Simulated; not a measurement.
# MgI2 (model cell, started as fluorite): following an unstable mode, part 2 of 2

Wanted: the energy along a soft mode of MgI2 (model cell, started as fluorite) and the structure at the end.

DFT PBEsol, scalar-relativistic, plane waves, PAW.

So far, highest frequency on the path or at a solved wavevector (cm⁻¹): step 2 (response at finite wavevector) 200. Also lowest frequency on the path (cm⁻¹): step 2 -96.0.

The structure was built from a prototype and need not be the compound's stable phase.

### 6. Relaxing from the distorted cell

Starting from the lowest point found, all atoms and the cell are let go, so that strain and other modes of the same symmetry can join in.

The input, input.yaml:

```yaml
crystal:
  lattice:
    - [0.0, -3.7074529804, -3.7074529804]
    - [0.0, 3.7074529804, -3.7074529804]
    - [7.4149059608, 0.0, 0.0]
  atoms:
    - { symbol: Mg, position: [0.5, 0.5, 0.5] }
    - { symbol: Mg, position: [0.0, 0.0, 0.0] }
    - { symbol: I, position: [-0.0809180862, 0.5809180862, 0.75] }
    - { symbol: I, position: [0.5809180862, -0.0809180862, 0.25] }
    - { symbol: I, position: [0.0809180862, 0.4190819138, 0.25] }
    - { symbol: I, position: [0.4190819138, 0.0809180862, 0.75] }
kpoints:
  mp_grid: { grid: [6, 6, 4] }
hamiltonian:
  xc: pbesol
scf:
  occupations: { method: fixed }
output:
  forces: true
  stress: true
  eigenvalues: true
  write_density: true
  write_potential: true
  elf: true
  volumetric_format: npy
relax:
  adjacent_minimum: "off"
  f_tol: 0.002
  max_steps: 120
  cell: { stress_tol: 0.03 }
```

Launch:

```bash
> dft run input.yaml --threads 4 --pin off --max-ram 7168MiB --backend cpu --events-out ev --progress --plain --runs-dir out
```

Numbers of over 12 decimals in the logs are rounded to 6 here.

Output:

```text
[...]
Crystal: 6 atoms, lattice volume = 203.839 Å³
Basis set: ecut = 420 eV, 4001 PW (Γ), exchange–correlation on 72×72×100 points (8 copies of the dense FFT grid, shifted against one another)
Bands: 53, of which v1, the nominal top of the filled ones, is band 44 counted from 1 (43 counted from 0)
Symmetry: 8 space group operations
[...]
k-points: 39 of 144
[...]
SCF iter   1: F=—  HF=-33557.611513 eV  |F-HF|=—  |Δ(HF+E_count)|=         —  Δρ=2.24e-3  dr2=7.85e-3  ethr=1.77e-3  ⟨swp⟩=5.3  Hψ=7326  notcnv=0  defer=268
[...]
SCF iter   6: F=-33557.610397 eV  HF=-33557.610397 eV  |F-HF|=1.52e-7  |Δ(HF+E_count)|=   7.52e-7  Δρ=4.50e-6  dr2=8.12e-8  ethr=1.14e-10  ⟨swp⟩=22.7  Hψ=18651  notcnv=0
SCF 1 converged in 6 iterations: F = -33557.610397 eV  dr2 = 8.12e-8
[...]
relax step   1: F+E_penalty+E_count = -33557.61039672 eV  Δ(F+E_penalty+E_count) = +0.000e0 eV  max|allowed force component| = 3.727e-2 eV/Å  Δτ_max = 0.0000 Å  P = +0.777 GPa  Ω = 203.839 Å³  (6 SCF iters, dr2 threshold 1.00e-7 eV, accepted)
Crystal: 6 atoms, lattice volume = 208.775 Å³
Basis set: ecut = 420 eV, 4075 PW (Γ), exchange–correlation on 72×72×100 points (8 copies of the dense FFT grid, shifted against one another)
[...]
iter 1 solved again at ethr=9.04e-6 eV; its pass at ethr=3.10e-3 eV (dr2=7.95e-3 eV) is discarded
[...]
SCF iter   5: F=-33557.812091 eV  HF=-33557.812090 eV  |F-HF|=9.41e-7  |Δ(HF+E_count)|=   7.43e-6  Δρ=1.13e-5  dr2=4.12e-7  ethr=6.82e-10  ⟨swp⟩=19.1  Hψ=19526  notcnv=0
SCF 2 converged in 5 iterations: F = -33557.812091 eV  dr2 = 4.12e-7
[...]
relax step   2: F+E_penalty+E_count = -33557.81209075 eV  Δ(F+E_penalty+E_count) = -2.017e-1 eV  max|allowed force component| = 1.676e-1 eV/Å  Δτ_max = 0.0090 Å  P = +0.025 GPa  Ω = 208.775 Å³  energy of the carried Pulay correction = -5.426e-4 eV  (5 SCF iters, dr2 threshold 6.00e-7 eV, accepted)
Crystal: 6 atoms, lattice volume = 212.958 Å³
Basis set: ecut = 420 eV, 4155 PW (Γ), exchange–correlation on 72×72×100 points (8 copies of the dense FFT grid, shifted against one another)
[...]
SCF iter   6: F=-33557.870361 eV  HF=-33557.870361 eV  |F-HF|=5.09e-8  |Δ(HF+E_count)|=   1.37e-6  Δρ=5.02e-6  dr2=8.41e-8  ethr=6.82e-10  ⟨swp⟩=20.8  Hψ=19004  notcnv=0
SCF 3 converged in 6 iterations: F = -33557.870361 eV  dr2 = 8.41e-8
relax step   3: F+E_penalty+E_count = -33557.87036143 eV  Δ(F+E_penalty+E_count) = -5.827e-2 eV  max|allowed force component| = 8.582e-2 eV/Å  Δτ_max = 0.0808 Å  P = -0.007 GPa  Ω = 212.958 Å³  energy of the carried Pulay correction = -9.923e-4 eV  (6 SCF iters, dr2 threshold 6.00e-7 eV, accepted)
[...]
relax step   4: F+E_penalty+E_count = -33557.88869778 eV  Δ(F+E_penalty+E_count) = -1.834e-2 eV  max|allowed force component| = 4.557e-2 eV/Å  Δτ_max = 0.1033 Å  P = +0.277 GPa  Ω = 216.156 Å³  energy of the carried Pulay correction = -1.330e-3 eV  (6 SCF iters, dr2 threshold 4.60e-7 eV, accepted)
[...]
relax step   5: F+E_penalty+E_count = -33557.89284165 eV  Δ(F+E_penalty+E_count) = -4.144e-3 eV  max|allowed force component| = 7.421e-4 eV/Å  Δτ_max = 0.0132 Å  P = -0.059 GPa  Ω = 218.790 Å³  energy of the carried Pulay correction = -1.605e-3 eV  (5 SCF iters, dr2 threshold 4.99e-7 eV, accepted)
[...]
relax step   6: F+E_penalty+E_count = -33557.89331598 eV  Δ(F+E_penalty+E_count) = -4.743e-4 eV  max|allowed force component| = 4.218e-4 eV/Å  Δτ_max = 0.0053 Å  P = +0.001 GPa  Ω = 217.813 Å³  energy of the carried Pulay correction = -1.503e-3 eV  (5 SCF iters, dr2 threshold 3.16e-8 eV, accepted)
Basis set: ecut = 420 eV, 4279 PW (Γ), exchange–correlation on 80×80×96 points (8 copies of the dense FFT grid, shifted against one another)
[...]
SCF iter   8: F=-33557.895302 eV  HF=-33557.895302 eV  |F-HF|=2.18e-11  |Δ(HF+E_count)|=  1.89e-10  Δρ=4.65e-8  dr2=5.50e-12  ethr=1.00e-12  ⟨swp⟩=19.1  Hψ=15315  notcnv=0
SCF 7 converged in 8 iterations: F = -33557.895302 eV  dr2 = 5.50e-12
relax step   7: F+E_penalty+E_count = -33557.89530182 eV  Δ(F+E_penalty+E_count) = -1.986e-3 eV  max|allowed force component| = 4.681e-4 eV/Å  Δτ_max = 0.0000 Å  P = +0.014 GPa  Ω = 217.813 Å³  stress off target by 2.67e-2 GPa  SCF on the basis re-selected at this cell (its energy is not comparable with the rows above)  (8 SCF iters)
basis re-selected at this cell: Δ(F+E_penalty+E_count) = -1.986e-3 eV, ΔP = +0.013 GPa vs the last step (what re-selecting the basis moved, of the pressure what is left beyond the Pulay correction that the steps carried, after the strain that the cell walked since its last selection, with what the two solves' SCF thresholds leave and, on support functions, any second-order correction that the steps lacked; it is no measure of the basis error at this ecutwfc). The dense FFT grid was sized anew with the basis: this SCF ran on 40×40×48 points, the steps before it on 36×36×50, so part of this shift can come from that change (see relax.cell in the input reference). [rest of the remark cut]
SCF converged after 8 iterations
Free energy (F): -33557.895302 eV
[...]
Internal energy: -33557.895302 eV  (E = F + TS)
E sigma→0 (E₀):  -33557.895302 eV
Fermi energy:    5.109418 eV
[...]
--- Forces (eV/Å), atoms counted from 1 ---
  atom   1  Mg     0.00000000     0.00000000     0.00000000
  atom   2  Mg     0.00000000    -0.00000000     0.00000000
  atom   3  I     -0.00000000     0.00046806     0.00000000
  atom   4  I     -0.00000000    -0.00046806     0.00000000
  atom   5  I      0.00000000    -0.00046806     0.00000000
  atom   6  I      0.00000000     0.00046806     0.00000000
  max |Σ_I F_I| component: 1.30e-18 eV/Å
--- Stress (GPa, compression-positive) ---
        0.000797      -0.000000      -0.000000
       -0.000000       0.026667      -0.000000
       -0.000000      -0.000000       0.013790
  P = ⅓ Tr σ = 0.0138 GPa (0.138 kbar)
--- Band table (eV; the first three rows and the last of 39) ---
  k-point 0: bands = [... 40 lower, 4.2717, 4.3881, 4.4208, 4.6483, 6.3784, 7.4991, 7.8084, 7.9109, ... 5 higher]
  k-point 1: bands = [... 40 lower, 3.6191, 4.1267, 4.5314, 4.5872, 6.7466, 7.0818, 7.8645, 8.2635, ... 5 higher]
  k-point 2: bands = [... 40 lower, 3.8107, 3.8107, 4.5893, 4.5893, 6.8344, 6.8344, 8.2850, 8.2850, ... 5 higher]
  k-point 38: bands = [... 40 lower, 4.3389, 4.3389, 4.6949, 4.6949, 7.4265, 7.4265, 9.6153, 9.6153, ... 5 higher]
--- Relaxed structure (6 steps of the walk, 6 accepted, 1 SCFs on fresh bases) ---
  F+E_penalty+E_count = -33557.89530182 eV   max|allowed force component| = 4.681e-4 eV/Å   (the final SCF, on the basis selected at the relaxed cell)
  cell:  # Å, volume = 217.8131 Å³
    - [0.0, -4.092530, -3.830637]
    - [0.0, 4.092530, -3.830637]
    - [6.946900, 0.0, 0.0]
  atoms:
    - { symbol: Mg, position: [0.500000, 0.500000, 0.500000] }
    - { symbol: Mg, position: [3.1193445296050595e-19, -3.1193445296050595e-19, 0] }
    - { symbol: I, position: [-0.104473, 0.604473, 0.75] }
    - { symbol: I, position: [0.604473, -0.104473, 0.250000] }
    - { symbol: I, position: [0.104473, 0.395527, 0.250000] }
    - { symbol: I, position: [0.395527, 0.104473, 0.75] }
```

Run time: 30 s. Hardware: 4 threads of Intel Xeon Platinum 8488C (Sapphire Rapids), shared host; peak memory 0.86 GiB.

Step by step:

```tsv
step	energy less that of the first step (eV)	largest force component (eV/Å)	pressure (GPa)	volume (Å³)
1	0.0000	0.0373	0.78	203.84
2	-0.2017	0.1676	0.03	208.78
3	-0.2600	0.0858	-0.01	212.96
4	-0.2783	0.0456	0.28	216.16
5	-0.2824	0.0007	-0.06	218.79
6	-0.2829	0.0004	0.00	217.81
7*	-0.2849	0.0005	0.01	217.81
```

Relaxation steps marked * repeat the geometry before them on a plane-wave basis chosen anew for their cell, so energy and pressure can jump there.

The run keeps the 8 symmetry operations that it works with, so distortions that break them were not tested.

```tsv
conventional cell, symmetrised	before	after	change
a (Å)	7.415	7.661	+3.3 %
b (Å)	7.415	8.185	+10.4 %
c (Å)	7.415	6.947	-6.3 %
volume (Å³/atom)	33.97	36.30	+6.9 %
```

The atoms that moved most (Å, as changes of fractional coordinates times the final cell):

```tsv
atom	dx	dy	dz	length
I3	0.000	0.193	0.000	0.193
I4	0.000	-0.193	0.000	0.193
I6	0.000	0.193	0.000	0.193
I5	0.000	-0.193	0.000	0.193
```

The relaxed structure:

```cif
data_structure
_symmetry_space_group_name_H-M 'P 1'
_symmetry_Int_Tables_number 1
_cell_length_a 5.6056
_cell_length_b 5.6056
_cell_length_c 6.9469
_cell_angle_alpha 90.000
_cell_angle_beta 90.000
_cell_angle_gamma 93.786
_cell_volume 217.81
loop_
_atom_site_label
_atom_site_type_symbol
_atom_site_fract_x
_atom_site_fract_y
_atom_site_fract_z
_atom_site_occupancy
Mg1 Mg 0.50000 0.50000 0.50000 1
Mg2 Mg 0.00000 0.00000 0.00000 1
I3 I 0.89553 0.60447 0.75000 1
I4 I 0.60447 0.89553 0.25000 1
I5 I 0.10447 0.39553 0.25000 1
I6 I 0.39553 0.10447 0.75000 1
```

Numbers from this step:

* pressure: 0.01375 GPa
* gap on the k-mesh: 1.269 eV
* volume per atom: 36.30 Å³

Valence density in the bc plane of the conventional cell at fractional x = 0.250, with atoms of I within 0.2 Å of it. It is the smooth field of the valence electrons, not physical close to the nuclei.

Values in e/Å³, 10 rows by 16 columns, each cell a mean:
```
 0  0  0  0  0  0  0  0  0  0  0  0  0  0  0  0
 0  0  0  0  1  4  3  1  0  0  0  0  1  4  3  1
 0  0  0  0  3 13 10  1  0  0  0  0  3 13 10  1
 0  0  0  0  1  2  2  0  0  0  0  0  1  2  2  0
 0  0  0  0  0  0  0  0  0  0  0  0  0  0  0  0
 0  0  0  0  0  0  0  0  0  0  0  0  0  0  0  0
 0  2  5  2  0  0  0  0  0  2  5  2  0  0  0  0
 1  6 15  6  1  0  0  0  1  6 15  6  1  0  0  0
 0  1  2  1  0  0  0  0  0  1  2  1  0  0  0  0
 0  0  0  0  0  0  0  0  0  0  0  0  0  0  0  0
```
Columns run along b (8.2 Å), rows up along c (6.9 Å), edges of the conventional cell, whose origin can differ from the input's. Atoms in or near the plane, at fractional coordinates: I at (0.65, 0.25), I at (0.35, 0.75), I at (0.85, 0.75), I at (0.15, 0.25).

Electrostatic potential energy in the bc plane of the conventional cell at fractional x = 0.250, with atoms of I within 0.2 Å of it. With pseudopotentials it is smooth inside the atoms' cores, unlike the true potential.

Ten even steps from '0' (-13 eV) to '9' (13 eV), each cell a mean:
```
88888887778888888887788
88888764346888888753457
78888610002688887400015
78887305730478886027601
68887218970378885059930
68887305830478886027601
78888610002688887300004
88888764346788888753357
88888887778888888877778
88888888888888888888888
87666788888887667888888
74101478888863112688888
50131057888730230278888
30697037888602993058887
30698027888602994058887
50131057888730230268888
74101478888863002678888
87666788888877667888888
88888888888888888888888
```
Columns run along b (8.2 Å; values clipped at the 3rd and 97th percentile), rows up along c (6.9 Å), edges of the conventional cell, whose origin can differ from the input's. Atoms in or near the plane, at fractional coordinates: I at (0.65, 0.25), I at (0.35, 0.75), I at (0.85, 0.75), I at (0.15, 0.25).

ELF in the bc plane of the conventional cell at fractional x = 0.250, with atoms of I within 0.2 Å of it. It is the smooth field of the valence electrons, not physical close to the nuclei.

Ten even steps from '_' (0.05) to '@' (0.74), each cell a mean:
```
..________..==**%%##++::__________::++##%%##==
++..____::**%%@@@@@@@@##--____..==%%@@@@@@@@%%
%%--__..**@@@@%%##%%@@@@**..__--%%@@%%####%%@@
@@==__::%%@@##==--++##@@##..__**@@%%**----**%%
@@==__--@@@@##------##%%##::..**@@%%==----++%%
@@==__::%%@@##==--==##@@##..__**@@%%**----**%%
%%--__..**@@@@######@@@@**..__==%%@@%%####%%@@
++..____::##@@@@@@@@@@##--____..==%%@@@@@@@@@@
..________..==**%%%%**--________..--++##%%##==
..--++++--..__..::::....::==++==::....::::::..
++%%@@@@%%##--..______--##@@@@@@%%++::______..
@@@@%%%%%%@@%%==____::##@@@@%%%%@@@@##::____==
@@%%**++**%%@@##::__==@@@@##++++##@@@@==__..##
@@##------##@@%%::__==@@%%++----++%%@@**__::##
@@##------##@@@@::__==@@%%++----++%%@@**__::##
@@%%**++**%%@@%%::__==@@@@##++++##@@@@++__..##
@@@@%%%%%%@@%%==____::##@@@@%%%%@@@@##::____++
++%%@@@@%%##==..______--##@@@@@@%%++::______..
..--++++--..__..::::..__::==++==::..__..::..__
```
Columns run along b (8.2 Å), rows up along c (6.9 Å), edges of the conventional cell, whose origin can differ from the input's. Atoms in or near the plane, at fractional coordinates: I at (0.65, 0.25), I at (0.35, 0.75), I at (0.85, 0.75), I at (0.15, 0.25).

The distorted start has space group Cmce; the relaxation ends in Cmce.

### 7. The new phase in its own primitive cell

The relaxed structure is symmetrised, reduced to its primitive cell and relaxed tightly, as its phonons need.

The input, input.yaml:

```yaml
crystal:
  lattice:
    - [3.8306365102, -4.0925304286, 0.0]
    - [3.8306365102, 4.0925304286, 0.0]
    - [0.0, 0.0, 6.9469004659]
  atoms:
    - { symbol: Mg, position: [0.5, 0.5, 0.5] }
    - { symbol: Mg, position: [0.0, 0.0, 0.0] }
    - { symbol: I, position: [0.6044730326, 0.8955269674, 0.25] }
    - { symbol: I, position: [0.8955269674, 0.6044730326, 0.75] }
    - { symbol: I, position: [0.3955269674, 0.1044730326, 0.75] }
    - { symbol: I, position: [0.1044730326, 0.3955269674, 0.25] }
kpoints:
  mp_grid: { grid: [6, 6, 4] }
hamiltonian:
  xc: pbesol
scf:
  occupations: { method: fixed }
output:
  forces: true
  stress: true
  eigenvalues: true
relax:
  adjacent_minimum: "off"
  f_tol: 0.001
  max_steps: 60
  cell: { stress_tol: 0.01 }
```

Output:

```text
[...]
Crystal: 6 atoms, lattice volume = 217.813 Å³
Basis set: ecut = 420 eV, 4279 PW (Γ), exchange–correlation on 80×80×96 points (8 copies of the dense FFT grid, shifted against one another)
Bands: 53, of which v1, the nominal top of the filled ones, is band 44 counted from 1 (43 counted from 0)
Symmetry: 8 space group operations
[...]
k-points: 39 of 144
[...]
cell:  # Å, volume = 218.1468 Å³
    - [3.832046, -4.099000, 0]
    - [3.832046, 4.099000, 0]
    - [0, 0, 6.944010]
  atoms:
    - { symbol: Mg, position: [0.5, 0.5, 0.500000] }
    - { symbol: Mg, position: [0, 0, 0] }
    - { symbol: I, position: [0.604742, 0.895258, 0.250000] }
    - { symbol: I, position: [0.895258, 0.604742, 0.750000] }
    - { symbol: I, position: [0.395258, 0.104742, 0.750000] }
    - { symbol: I, position: [0.104742, 0.395258, 0.250000] }
[key lines of the parts left out:]
SCF converged after 7 iterations
Free energy (F): -33557.895336 eV
Fermi energy:    5.092576 eV
P = ⅓ Tr σ = -0.0037 GPa (-0.037 kbar)
```

Run time: 16 s. Hardware: 4 threads; peak memory 0.83 GiB.

Relaxation path:

```tsv
step	energy less that of the first step (eV)	largest force component (eV/Å)	pressure (GPa)	volume (Å³)
1	0.0000	0.0005	0.01	217.81
2	0.0000	0.0001	-0.01	218.10
3	0.0000	0.0005	0.00	218.15
4*	0.0000	0.0005	0.00	218.15
```

Relaxation steps marked * repeat the geometry before them on a plane-wave basis chosen anew for their cell, so energy and pressure can jump there.

Forces are held to the 8 operations that the run works with; a distortion that breaks them can't arise in this run.

```tsv
conventional cell, symmetrised	before	after	change
a (Å)	7.661	7.664	+0.0 %
b (Å)	8.185	8.198	+0.2 %
c (Å)	6.947	6.944	-0.0 %
volume (Å³/atom)	36.30	36.36	+0.2 %
```

Final coordinates:

```xyz
6
Lattice="3.8320 -4.0990 0.0000 3.8320 4.0990 0.0000 0.0000 0.0000 6.9440" Properties=species:S:1:pos:R:3 pbc="T T T"
Mg    3.8320    0.0000    3.4720
Mg    0.0000    0.0000    0.0000
I     5.7481    1.1908    1.7360
I     5.7481   -1.1908    5.2080
I     1.9160   -1.1908    5.2080
I     1.9160    1.1908    1.7360
```

This step gave:

| Quantity | Value |
| --- | --- |
| pressure | -0.003690 GPa |
| gap on the k-mesh | 1.268 eV |
| volume per atom | 36.36 Å³ |
| direct gap on mesh | 1.585 eV |

The largest force component left is 0.50 meV/Å and the pressure is -0.004 GPa, within the tolerances set. The cell now holds 36.36 Å³/atom.

### 8. Results

```json
{"unstable mode of the parent": "q = (0, -0.5, -0.5), 62i cm⁻¹", "depth at the lowest point sampled": "76.4 meV/atom", "largest atomic shift at that point": "0.6 Å", "space group reached (within 0.01 Å)": "Cmce", "energy gained over the parent (first relaxation, on the mesh of the frozen mode)": "124 meV/atom", "volume per atom, phase reached": "36.4 Å³", "gap on the k-mesh, phase reached": "1.27 eV"}
```

**Reading.** Along this mode the structure falls into Cmce, 124 meV/atom below the parent. At the parent's cell the well is 76.41 meV/atom deep on the steps tried, with its lowest point at a shift of 0.6 Å. That is the last step tried, so the steps alone don't bracket the bottom of the well. Relaxing atoms and cell changes the gain by +47.48 meV/atom against the lowest step (energies at zero smearing). The modes of the phase reached were not computed on this path. Of the 4 patterns followed to their end from this parent, this one ends 225 meV/atom above the lowest, Pnnm. Each path keeps the symmetry of its pattern, so a lower phase may lie along a pattern not tried. The program warns that the interpolation holds no quadrupole term, so branches close to Γ can be off in this crystal. Spin-orbit coupling is left out, which can matter for the heavy elements here. The starting cell was built on a prototype and not taken from a measurement, so the phase need not exist.

[Logs are printed without paths, hosts, clocks, repeated set-up lines and the standing remarks that a program may print on its own settings, such as how far it seeks lower states.]

[Hosts, paths, dates, database ids (printed as entryN), source tags and the programs' standing remarks are cut or masked in the printed files.]
